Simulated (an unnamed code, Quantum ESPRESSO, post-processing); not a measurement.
# Thickness dependence of honeycomb InAs, part 3 of 7

What does each added layer of honeycomb InAs bring in screening, and what does it do to the gap?

Quantum ESPRESSO 7.5; plane-wave DFT, PBE, SG15 norm-conserving pseudopotentials; geometry by the unnamed code with PAW datasets.

So far. Step 3 (Self-consistent run, 1 layer: no field): The run needed 10 iterations to bring the estimated error under 1e-09 Ry; the largest force on any atom, held or free, is 0.04 eV/Å. Step 6 (Potential by pp.x, 1 layer): The slope in the vacuum is 0.100 eV/Å for an applied 0.10 V/Å, as it should be.

## 7. Bands along a path, 1 layer: no field

A bands run reads the converged density and follows the path given under K_POINTS.

n1.f0.bands.in

```
&control
  prefix = 'n1.f0.bands'
  outdir = './out'
  pseudo_dir = './pseudo'
  calculation = 'bands'
  tefield = .true.
  dipfield = .true.
/
&system
  ibrav = 0
  nat = 2
  ntyp = 2
  ecutwfc = 60
  ecutrho = 240
  occupations = 'smearing'
  smearing = 'fd'
  degauss = 0.004
  edir = 3
  emaxpos = 0.97
  eopreg = 0.04
  eamp = 0.0
  nbnd = 13
/
&electrons
  conv_thr = 1e-07
  mixing_beta = 0.4
  electron_maxstep = 120
  mixing_mode = 'local-TF'
/
ATOMIC_SPECIES
  As  74.9216  As_ONCV_PBE-1.2.upf
  In  114.8180  In_ONCV_PBE-1.2.upf
CELL_PARAMETERS angstrom
  4.35999999999991 0.00000000000000 0.00000000000000
  -2.17999999999996 3.77587076050008 0.00000000000000
  0.00000000000000 0.00000000000000 17.66000000000000
ATOMIC_POSITIONS crystal
  As  0.666666666667 0.333333333333 0.481313703300
  In  0.333333333333 0.666666666667 0.518686296700
K_POINTS crystal_b
4
  0.0000000000 0.0000000000 0.0000000000 12
  0.5000000000 0.0000000000 0.0000000000 12
  0.3333333333 0.3333333333 0.0000000000 12
  0.0000000000 0.0000000000 0.0000000000 1
```

Started as:

```
$ cp -r out/n1.f0.save out/n1.f0.bands.save
$ cp out/n1.f0.xml out/n1.f0.bands.xml
$ OMP_NUM_THREADS=1 mpirun -n 4 pw.x -nk 4 -in n1.f0.bands.in > n1.f0.bands.out
```

Log:

```text
[banner, memory and clock lines left out]
Program PWSCF v.7.5 starts

          URL

     Presently no symmetry can be used with electric field

     Atomic positions and unit cell read from directory:
     ./out/n1.f0.bands.save/

     G-vector sticks info

     bravais-lattice index     =            0
     lattice parameter (alat)  =       8.2392  a.u.
     unit-cell volume          =    1961.9634 (a.u.)^3
     number of atoms/cell      =            2
     number of atomic types    =            2
     number of electrons       =        18.00
     number of Kohn-Sham states=           13
     kinetic-energy cutoff     =      60.0000  Ry
     charge density cutoff     =     240.0000  Ry
     Exchange-correlation= PBE
                           (   1   4   3   4   0   0   0)

     celldm(1)=   8.239206  celldm(2)=   0.000000  celldm(3)=   0.000000
     celldm(4)=   0.000000  celldm(5)=   0.000000  celldm(6)=   0.000000

     crystal axes: (cart. coord. in units of alat)
               a(1) = (   1.000000   0.000000   0.000000 )
               a(2) = (  -0.500000   0.866025   0.000000 )
               a(3) = (   0.000000   0.000000   4.050459 )

     reciprocal axes: (cart. coord. in units 2 pi/alat)
               b(1) = (  1.000000  0.577350 -0.000000 )
               b(2) = (  0.000000  1.154701  0.000000 )
               b(3) = (  0.000000 -0.000000  0.246886 )

     PseudoPot. # 1 for As read from file:
     ./pseudo/As_ONCV_PBE-1.2.upf
     Pseudo is Norm-conserving, Zval =  5.0
     Generated using ONCVPSP code by D. R. Hamann
     Using radial grid of  602 points,  6 beta functions with:
                l(1) =   0
                l(2) =   0
                l(3) =   1
                l(4) =   1
                l(5) =   2
                l(6) =   2

     PseudoPot. # 2 for In read from file:
     ./pseudo/In_ONCV_PBE-1.2.upf
     Pseudo is Norm-conserving, Zval = 13.0
     Generated using ONCVPSP code by D. R. Hamann
     Using radial grid of  602 points,  6 beta functions with:
                l(1) =   0
                l(2) =   0
                l(3) =   1
                l(4) =   1
                l(5) =   2
                l(6) =   2

     atomic species   valence    mass     pseudopotential
     As                5.00    74.92160     As( 1.00)
     In               13.00   114.81800     In( 1.00)

     No symmetry found

   Cartesian axes

     site n.     atom                  positions (alat units)
         1        As     tau(   1) = (   0.5000000   0.2886751   1.9495413  )
         2        In     tau(   2) = (  -0.0000000   0.5773503   2.1009174  )

     number of k points=    37  Fermi-Dirac smearing, width (Ry)=  0.0040
                       cart. coord. in units 2pi/alat
        k(    1) = (   0.0000000   0.0000000   0.0000000), wk =   0.0540541
        k(    2) = (   0.0416667   0.0240563   0.0000000), wk =   0.0540541
        k(    3) = (   0.0833333   0.0481125   0.0000000), wk =   0.0540541
        k(    4) = (   0.1250000   0.0721688   0.0000000), wk =   0.0540541
        k(    5) = (   0.1666667   0.0962250   0.0000000), wk =   0.0540541
        k(    6) = (   0.2083333   0.1202813   0.0000000), wk =   0.0540541
        k(    7) = (   0.2500000   0.1443376   0.0000000), wk =   0.0540541
        k(    8) = (   0.2916667   0.1683938   0.0000000), wk =   0.0540541
        k(    9) = (   0.3333333   0.1924501   0.0000000), wk =   0.0540541
        k(   10) = (   0.3750000   0.2165064   0.0000000), wk =   0.0540541
        k(   11) = (   0.4166667   0.2405626   0.0000000), wk =   0.0540541
        k(   12) = (   0.4583333   0.2646189   0.0000000), wk =   0.0540541
        k(   13) = (   0.5000000   0.2886751   0.0000000), wk =   0.0540541
        k(   14) = (   0.4861111   0.3127314   0.0000000), wk =   0.0540541
        k(   15) = (   0.4722222   0.3367877   0.0000000), wk =   0.0540541
        k(   16) = (   0.4583333   0.3608439   0.0000000), wk =   0.0540541
        k(   17) = (   0.4444444   0.3849002   0.0000000), wk =   0.0540541
        k(   18) = (   0.4305556   0.4089564   0.0000000), wk =   0.0540541
        k(   19) = (   0.4166667   0.4330127   0.0000000), wk =   0.0540541
        k(   20) = (   0.4027778   0.4570690   0.0000000), wk =   0.0540541
        k(   21) = (   0.3888889   0.4811252   0.0000000), wk =   0.0540541
        k(   22) = (   0.3750000   0.5051815   0.0000000), wk =   0.0540541
        k(   23) = (   0.3611111   0.5292377   0.0000000), wk =   0.0540541
        k(   24) = (   0.3472222   0.5532940   0.0000000), wk =   0.0540541
        k(   25) = (   0.3333333   0.5773503   0.0000000), wk =   0.0540541
        k(   26) = (   0.3055556   0.5292377   0.0000000), wk =   0.0540541
        k(   27) = (   0.2777778   0.4811252   0.0000000), wk =   0.0540541
        k(   28) = (   0.2500000   0.4330127   0.0000000), wk =   0.0540541
        k(   29) = (   0.2222222   0.3849002   0.0000000), wk =   0.0540541
        k(   30) = (   0.1944444   0.3367877   0.0000000), wk =   0.0540541
        k(   31) = (   0.1666667   0.2886751   0.0000000), wk =   0.0540541
        k(   32) = (   0.1388889   0.2405626   0.0000000), wk =   0.0540541
        k(   33) = (   0.1111111   0.1924501   0.0000000), wk =   0.0540541
        k(   34) = (   0.0833333   0.1443376   0.0000000), wk =   0.0540541
        k(   35) = (   0.0555556   0.0962250   0.0000000), wk =   0.0540541
        k(   36) = (   0.0277778   0.0481125   0.0000000), wk =   0.0540541
        k(   37) = (   0.0000000   0.0000000   0.0000000), wk =   0.0540541

     Dense  grid:   123279 G-vectors     FFT dimensions: (  45,  45, 180)

     The potential is recalculated from file :
     ./out/n1.f0.bands.save/charge-density

     Adding external electric field

     Computed dipole along edir(3) :
        Dipole                0.1586 Ry au,          0.4031 Debye
        Dipole field          0.0010 Ry au,

        Potential amp.       -0.0651 Ry
        Total length         32.0377 bohr

     Starting wfcs are random

     Band Structure Calculation
     Davidson diagonalization with overlap

     ethr =  5.56E-10,  avg # of iterations = 54.8

     End of band structure calculation

          k = 0.0000 0.0000 0.0000 ( 15365 PWs)   bands (ev):

   -16.8803 -16.8115 -16.8115 -16.7247 -16.7247 -13.1356  -5.0382  -2.8127
    -2.8127  -2.0157   0.4249   2.0700   2.1620

          k = 0.0417 0.0241 0.0000 ( 15383 PWs)   bands (ev):

   -16.8806 -16.8115 -16.8109 -16.7249 -16.7245 -13.1226  -5.0520  -3.0435
    -2.8414  -1.7798   0.4427   2.0751   2.1131

          k = 0.0833 0.0481 0.0000 ( 15363 PWs)   bands (ev):

   -16.8817 -16.8114 -16.8091 -16.7256 -16.7237 -13.0836  -5.1065  -3.4227
    -2.9227  -1.3804   0.4935   1.9684   2.1428

          k = 0.1250 0.0722 0.0000 ( 15365 PWs)   bands (ev):

   -16.8838 -16.8108 -16.8065 -16.7266 -16.7224 -13.0199  -5.2411  -3.7362
    -3.0444  -1.0159   0.5621   1.8601   2.2235

          k = 0.1667 0.0962 0.0000 ( 15385 PWs)   bands (ev):

   -16.8872 -16.8095 -16.8032 -16.7280 -16.7206 -12.9330  -5.4932  -3.9084
    -3.1914  -0.7505   0.6053   1.8489   2.3361

          k = 0.2083 0.1203 0.0000 ( 15400 PWs)   bands (ev):

   -16.8919 -16.8073 -16.7996 -16.7295 -16.7182 -12.8257  -5.8446  -3.9428
    -3.3491  -0.6051   0.5782   1.9548   2.4876

          k = 0.2500 0.1443 0.0000 ( 15390 PWs)   bands (ev):

   -16.8975 -16.8044 -16.7961 -16.7309 -16.7152 -12.7021  -6.2404  -3.8857
    -3.5052  -0.5683   0.4899   2.0951   2.6939

          k = 0.2917 0.1684 0.0000 ( 15390 PWs)   bands (ev):

   -16.9036 -16.8011 -16.7929 -16.7323 -16.7118 -12.5678  -6.6361  -3.7755
    -3.6502  -0.6128   0.3699   2.2197   2.9453

          k = 0.3333 0.1925 0.0000 ( 15414 PWs)   bands (ev):

   -16.9096 -16.7979 -16.7903 -16.7335 -16.7083 -12.4309  -7.0023  -3.7770
    -3.6373  -0.7092   0.2380   2.3542   3.2247

          k = 0.3750 0.2165 0.0000 ( 15394 PWs)   bands (ev):

   -16.9149 -16.7951 -16.7883 -16.7343 -16.7050 -12.3020  -7.3173  -3.8804
    -3.4909  -0.8305   0.1119   2.5207   3.5272

          k = 0.4167 0.2406 0.0000 ( 15402 PWs)   bands (ev):

   -16.9190 -16.7930 -16.7869 -16.7349 -16.7023 -12.1942  -7.5614  -3.9567
    -3.3575  -0.9508   0.0092   2.7144   3.8208

          k = 0.4583 0.2646 0.0000 ( 15402 PWs)   bands (ev):

   -16.9217 -16.7917 -16.7861 -16.7352 -16.7006 -12.1217  -7.7169  -4.0034
    -3.2614  -1.0414  -0.0568   2.8999   3.8711

          k = 0.5000 0.2887 0.0000 ( 15412 PWs)   bands (ev):

   -16.9226 -16.7913 -16.7859 -16.7352 -16.7000 -12.0960  -7.7705  -4.0191
    -3.2260  -1.0756  -0.0795   2.9882   3.8204

          k = 0.4861 0.3127 0.0000 ( 15412 PWs)   bands (ev):

   -16.9224 -16.7913 -16.7859 -16.7352 -16.7001 -12.0936  -7.7696  -4.0563
    -3.2130  -1.0645  -0.0463   2.9891   3.8251

          k = 0.4722 0.3368 0.0000 ( 15396 PWs)   bands (ev):

   -16.9219 -16.7914 -16.7861 -16.7350 -16.7005 -12.0863  -7.7672  -4.1571
    -3.1802  -1.0365   0.0542   2.9904   3.8387

          k = 0.4583 0.3608 0.0000 ( 15372 PWs)   bands (ev):

   -16.9210 -16.7915 -16.7863 -16.7348 -16.7012 -12.0746  -7.7638  -4.3001
    -3.1381  -1.0032   0.2216   2.9885   3.8568

          k = 0.4444 0.3849 0.0000 ( 15408 PWs)   bands (ev):

   -16.9199 -16.7916 -16.7867 -16.7344 -16.7022 -12.0588  -7.7598  -4.4650
    -3.0929  -0.9744   0.4505   2.9754   3.7900

          k = 0.4306 0.4090 0.0000 ( 15404 PWs)   bands (ev):

   -16.9187 -16.7918 -16.7870 -16.7340 -16.7033 -12.0398  -7.7563  -4.6363
    -3.0470  -0.9544   0.7300   2.9397   3.6526

          k = 0.4167 0.4330 0.0000 ( 15420 PWs)   bands (ev):

   -16.9175 -16.7920 -16.7873 -16.7335 -16.7045 -12.0184  -7.7542  -4.8022
    -3.0012  -0.9440   1.0464   2.8733   3.5637

          k = 0.4028 0.4571 0.0000 ( 15432 PWs)   bands (ev):

   -16.9163 -16.7920 -16.7876 -16.7329 -16.7058 -11.9959  -7.7544  -4.9539
    -2.9562  -0.9423   1.3843   2.7845   3.5218

          k = 0.3889 0.4811 0.0000 ( 15446 PWs)   bands (ev):

   -16.9154 -16.7920 -16.7879 -16.7324 -16.7070 -11.9736  -7.7575  -5.0845
    -2.9132  -0.9479   1.7247   2.6965   3.5040

          k = 0.3750 0.5052 0.0000 ( 15414 PWs)   bands (ev):

   -16.9146 -16.7917 -16.7883 -16.7318 -16.7080 -11.9531  -7.7634  -5.1891
    -2.8742  -0.9587   2.0348   2.6405   3.4848

          k = 0.3611 0.5292 0.0000 ( 15442 PWs)   bands (ev):

   -16.9142 -16.7914 -16.7887 -16.7314 -16.7088 -11.9361  -7.7709  -5.2645
    -2.8421  -0.9717   2.2426   2.6707   3.4500

          k = 0.3472 0.5533 0.0000 ( 15450 PWs)   bands (ev):

   -16.9139 -16.7909 -16.7891 -16.7311 -16.7093 -11.9246  -7.7780  -5.3095
    -2.8201  -0.9830   2.3048   2.7889   3.4109

          k = 0.3333 0.5774 0.0000 ( 15456 PWs)   bands (ev):

   -16.9138 -16.7906 -16.7894 -16.7310 -16.7094 -11.9204  -7.7812  -5.3242
    -2.8120  -0.9879   2.3106   2.8490   3.3976

          k = 0.3056 0.5292 0.0000 ( 15444 PWs)   bands (ev):

   -16.9139 -16.7918 -16.7884 -16.7313 -16.7089 -11.9402  -7.7600  -5.2698
    -2.8494  -0.9601   2.3076   2.6954   3.3375

          k = 0.2778 0.4811 0.0000 ( 15414 PWs)   bands (ev):

   -16.9137 -16.7939 -16.7873 -16.7321 -16.7080 -12.0037  -7.6766  -5.1213
    -2.9636  -0.8661   2.2012   2.5094   3.1643

          k = 0.2500 0.4330 0.0000 ( 15412 PWs)   bands (ev):

   -16.9124 -16.7965 -16.7867 -16.7327 -16.7076 -12.1103  -7.5114  -4.9012
    -3.1375  -0.7141   1.9276   2.3410   3.1375

          k = 0.2222 0.3849 0.0000 ( 15396 PWs)   bands (ev):

   -16.9098 -16.7993 -16.7871 -16.7329 -16.7084 -12.2506  -7.2599  -4.6299
    -3.3414  -0.5357   1.6261   2.0998   3.1116

          k = 0.1944 0.3368 0.0000 ( 15376 PWs)   bands (ev):

   -16.9057 -16.8023 -16.7887 -16.7325 -16.7104 -12.4101  -6.9302  -4.3260
    -3.5467  -0.3762   1.3460   1.8693   2.8487

          k = 0.1667 0.2887 0.0000 ( 15376 PWs)   bands (ev):

   -16.9005 -16.8051 -16.7915 -16.7316 -16.7133 -12.5741  -6.5383  -4.0090
    -3.7279  -0.2914   1.1065   1.7007   2.6333

          k = 0.1389 0.2406 0.0000 ( 15388 PWs)   bands (ev):

   -16.8948 -16.8076 -16.7955 -16.7303 -16.7165 -12.7301  -6.1093  -3.8727
    -3.6850  -0.3337   0.9139   1.6233   2.4730

          k = 0.1111 0.1925 0.0000 ( 15390 PWs)   bands (ev):

   -16.8894 -16.8096 -16.8001 -16.7287 -16.7194 -12.8685  -5.6855  -3.9198
    -3.3979  -0.5206   0.7564   1.6473   2.3461

          k = 0.0833 0.1443 0.0000 ( 15388 PWs)   bands (ev):

   -16.8851 -16.8108 -16.8046 -16.7272 -16.7218 -12.9822  -5.3391  -3.8219
    -3.1520  -0.8357   0.6229   1.7568   2.2378

          k = 0.0556 0.0962 0.0000 ( 15375 PWs)   bands (ev):

   -16.8822 -16.8114 -16.8083 -16.7259 -16.7234 -13.0665  -5.1370  -3.5272
    -2.9662  -1.2529   0.5170   1.9182   2.1515

          k = 0.0278 0.0481 0.0000 ( 15383 PWs)   bands (ev):

   -16.8808 -16.8115 -16.8107 -16.7250 -16.7244 -13.1182  -5.0570  -3.1006
    -2.8514  -1.7201   0.4486   2.0696   2.1049

          k = 0.0000 0.0000 0.0000 ( 15365 PWs)   bands (ev):

   -16.8803 -16.8115 -16.8115 -16.7247 -16.7247 -13.1356  -5.0382  -2.8127
    -2.8127  -2.0157   0.4249   2.0700   2.1620

     XML data file, pseudopotentials, collected wavefunctions

```

Numbers from this step:

| Quantity | Value |
| --- | --- |
| dipole along the normal | 0.08392 e·Å |
| valence top, on the run's zero | -2.812 eV |
| conduction bottom, on the run's zero | -2.016 eV |
| gap by band count | 0.7963 eV |

Band numbers count within the set of bands kept for display. Electronic bands along the path, in eV, zero at the highest filled level of the SCF mesh; v1 is the highest filled band, c1 the lowest empty one:

| point | v3 | v2 | v1 | c1 | c2 | c3 | c4 |
| --- | --- | --- | --- | --- | --- | --- | --- |
| Γ | -2.23 | 0.00 | 0.00 | 0.80 | 3.24 | 4.88 | 4.97 |
| halfway | -3.43 | -1.07 | -0.69 | 2.24 | 3.30 | 4.91 | 5.51 |
| M | -4.96 | -1.21 | -0.41 | 1.74 | 2.73 | 5.80 | 6.63 |
| halfway | -4.94 | -1.99 | -0.19 | 1.87 | 3.86 | 5.69 | 6.38 |
| K | -4.97 | -2.51 | 0.00 | 1.82 | 5.12 | 5.66 | 6.21 |
| halfway | -3.73 | -1.20 | -0.92 | 2.52 | 3.92 | 4.51 | 5.45 |
| Γ | -2.23 | 0.00 | 0.00 | 0.80 | 3.24 | 4.88 | 4.97 |

The electronic bands as a text plot (rows in eV, shown from -5.0 to 4.9 only):

```
    4.7 |+++++++++++                 ++       ++++++++    +++++++
    4.3 |                           +           ++++  ++++
    3.9 |                          +                ++++
    3.5 |   ++++++++              +                     ++++++
    3.1 |+++        +++++      +++                            +++
    2.7 |                ++++++                     ++++
    2.2 |      +++++++++                      ++++++    ++
    1.8 |    ++         ++++++++++++++++++++++            ++
    1.4 |   +                                               ++
    1.0 | ++                                                  ++
    0.6 |+                                                      +
    0.2 |*                              **                      *
   -0.2 | *******            ***********  ******          ******
   -0.6 |   *    ************                   ****    **  **
   -1.1 |    ******************                     ********
   -1.5 |                      ***                **
   -1.9 |                         **            **
   -2.3 |******                     ****  ******            *****
   -2.7 |      **                       **              ****
   -3.1 |        *                                    **
   -3.5 |         **                                **
   -3.9 |           **                            **
   -4.4 |             ***                       **
   -4.8 |                ***********************
         Γ                   M           K                      Γ
```

Along this path the valence top lies at K and the conduction bottom at Γ. The valence levels at K and Γ lie only 0.00 eV apart, so strain, functional or spin-orbit coupling can change their order.

## 8. Polarisability from the dipole between 0 and 0.1 V/A, 1 layer

Numbers from this step:

```
change of slope in the vacuum : 0.09998 eV/Å
polarisability a cell         : 4.423 Å³
sheet polarisability 4πα/A    : 3.376 Å
```

Table of change of the potential energy, second field less first by z:

| z (Å) | change of the potential energy, second field less first (eV) |
| --- | --- |
| 0.0 | -0.363 |
| 0.5 | -0.670 |
| 1.0 | -0.620 |
| 1.5 | -0.570 |
| 2.0 | -0.520 |
| 2.5 | -0.470 |
| 3.0 | -0.420 |
| 3.5 | -0.370 |
| 4.0 | -0.320 |
| 4.5 | -0.270 |
| 5.0 | -0.220 |
| 5.5 | -0.171 |
| 6.0 | -0.123 |
| 6.5 | -0.0780 |
| 7.0 | -0.0401 |
| 7.5 | -0.0150 |
| 8.0 | -0.00492 |
| 8.5 | -0.00198 |
| 9.0 | 8.9e-4 |
| 9.5 | 0.00211 |
| 10.0 | 0.00635 |
| 10.5 | 0.0238 |
| 11.0 | 0.0562 |
| 11.5 | 0.0980 |
| 12.0 | 0.145 |
| 12.5 | 0.193 |
| 13.0 | 0.243 |
| 13.5 | 0.293 |
| 14.0 | 0.342 |
| 14.5 | 0.392 |
| 15.0 | 0.442 |
| 15.5 | 0.492 |
| 16.0 | 0.542 |
| 16.5 | 0.592 |
| 17.0 | 0.642 |
| 17.5 | -0.0552 |

(Continued in part 4 of 7.)

[Logs are printed without paths, hosts, clocks, repeated set-up lines and the standing remarks that a program may print on its own settings, such as how far it seeks lower states.]

[Hosts, paths, dates, database ids (printed as entryN), source tags and the programs' standing remarks are cut or masked in the printed files.]

[Maps of the electrostatic potential energy from the unnamed code leave out the sawtooth potential of an applied field or a dipole correction, so their vacuum need not be flat; planar profiles and work functions include it.]
